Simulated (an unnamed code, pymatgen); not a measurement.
**An unknown phase: cell and symmetry from its lines**

Radiation: neutrons of λ = 1.622 Å. One phase. Its formula is NaZr2H2. Its calculated density is 4.28 g/cm³.

Simulated with pymatgen: kinematic powder neutron diffraction, constant wavelength, bound coherent scattering lengths of natural elements, Lorentz factor 1/(sin² θ cos θ), nuclear scattering alone; no thermal factor. Listed are lines of intensity 0.5 or more between 10° and 80°.

```
2θ (°)      I
25.810    1.7
34.623  100.0
34.850    1.0
35.849   81.7
38.916   49.5
49.774    8.9
49.943   21.0
50.860   14.9
53.383   15.9
56.903    0.8
62.195    1.5
62.846   63.5
65.205    3.8
68.765    9.1
73.045    5.0
73.585    7.5
73.917   17.1
75.979   38.4
```

**Task.** Index the lines, give the cell and say what the absences tell of the space group.

A cell with tetragonal axes accounts for every line: 1/d² = (h² + k²)/a² + l²/c². Least squares over the listed lines gives 1/a² = 0.067314 and 1/c² = 0.008521 Å⁻².

| 2θ (°) | 1/d² obs | hkl | 1/d² calc |
| --- | --- | --- | --- |
| 25.810 | 0.07584 | 101 | 0.07583 |
| 34.623 | 0.13463 | 110 | 0.13463 |
| 34.850 | 0.13634 | 004 | 0.13634 |
| 35.849 | 0.14401 | 103 | 0.14401 |
| 38.916 | 0.16871 | 112 | 0.16871 |
| 49.774 | 0.26926 | 200 | 0.26925 |
| 49.943 | 0.27097 | 114 | 0.27097 |
| 50.860 | 0.28035 | 105 | 0.28035 |
| 53.383 | 0.30677 | 006 | 0.30677 |
| 56.903 | 0.34509 | 211 | 0.34509 |
| 62.195 | 0.40559 | 204 | 0.40560 |
| 62.846 | 0.41326 | 213 | 0.41326 |
| 65.205 | 0.44139 | 116 | 0.44140 |
| 68.765 | 0.48486 | 107 | 0.48486 |
| 73.045 | 0.53851 | 220 | 0.53851 |
| 73.585 | 0.54537 | 008 | 0.54537 |
| 73.917 | 0.54960 | 215 | 0.54960 |
| 75.979 | 0.57602 | 206 | 0.57602 |

Cell: a = 3.8543 Å, c = 10.8329 Å; volume 160.9 Å³.

All indices obey h+k+l=2n, so the lattice is body-centred (I). The space group sets no further condition on zones or rows. Absences alone leave I4, I-4, I4/m, I422, I4mm, I-4m2, I-42m and I4/mmm; intensities must choose among them.

Z = ρV/(1.6605 M) = 4.28 × 160.9/(1.6605 × 207.45) = 2.00, so Z = 2.

The structure behind the pattern is NaZr₂H₂ in I4/mmm (no. 139):

```
site  atom    x  y       z
  4e    Zr    0  0  0.3117
  2a    Na    0  0       0
  4d     H  1/2  0     1/4
```

The structure is made up (other elements in a known structure type) and was relaxed with DFT (PBEsol) in that symmetry; it need not be stable.

Wall times of the underlying runs (NaZr2H2), all on 4 threads of Intel Xeon Platinum 8488C (Sapphire Rapids), shared host:

| program | run | level | atoms | k-mesh | cutoff | wall time |
| --- | --- | --- | --- | --- | --- | --- |
| pymatgen | neutron powder pattern | – | – | – | – | 1.8 s |
| unnamed code | cell relaxation | PBEsol | 5 | 10×10×10 | 420 eV | 29 s |

[Logs are printed without paths, hosts, clocks, repeated set-up lines and the standing remarks that a program may print on its own settings, such as how far it seeks lower states.]

[A formula made up here can match a known compound.]
